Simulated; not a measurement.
Records of electronic-structure calculations.

```xyz
5
Lattice="3.492 0.000 0.000 -1.746 3.024 0.000 0.000 0.000 33.705" Properties=species:S:1:pos:R:3 subject="Y2CO2 monolayer: phonons and vibrational spectra" method="DFT PBEsol, scalar-relativistic, plane waves, PAW" program="unnamed code" settings_of_one_run="cutoff 420 eV, 12×12×1 k-mesh, 6×6×1 q-mesh, Methfessel-Paxton occupations, smearing width 0.15 eV" cost="2 runs, 14 min in all on 8 threads of Arm Neoverse V2, shared host (the runs of this entry)" notes="Values taken over the cell’s volume include its vacuum. The program’s warnings: symmetry narrowed by fft grid. With no gap, or one that is small against the smearing, the frequencies hang on the k mesh and the smearing, most of all near Kohn anomalies. In a sheet or slab the interpolated bending branch near Γ is rough, since the rotational sum rule isn’t imposed. The starting cell was built on a prototype and not taken from a measurement. These are harmonic frequencies at zero temperature: anharmonic shifts, linewidths and thermal expansion are left out." space_group_within_0p01_a="P-3m1" area_per_atom="2.11 Å²" electronic_character="no gap on this mesh" highest_optical_mode_at_the_zone_centre_no_lo_to_term="444 cm⁻¹" lowest_optical_zone_centre_mode="65.2 cm⁻¹" lowest_mode_on_the_q_mesh_acoustic_modes_at_gamma_apart="37.0 cm⁻¹" highest_frequency_on_the_path_or_at_a_solved_wavevector="537 cm⁻¹" zero_point_energy_per_atom="51.9 meV" heat_capacity_at_300_k="20.9 J/(mol atoms K)" vibrational_entropy_at_300_k="25.3 J/(mol atoms K)" imaginary_modes_on_the_6x6x1_q_mesh="none"
C     0.000    0.000   10.000
Y     0.000    2.016   11.748
Y     1.746    1.008    8.252
O     1.746    1.008   12.493
O     0.000    2.016    7.507
```

[Logs are printed without paths, hosts, clocks, repeated set-up lines and the standing remarks that a program may print on its own settings, such as how far it seeks lower states.]

[Hosts, paths, dates, database ids (printed as entryN), source tags and the programs' standing remarks are cut or masked in the printed files.]
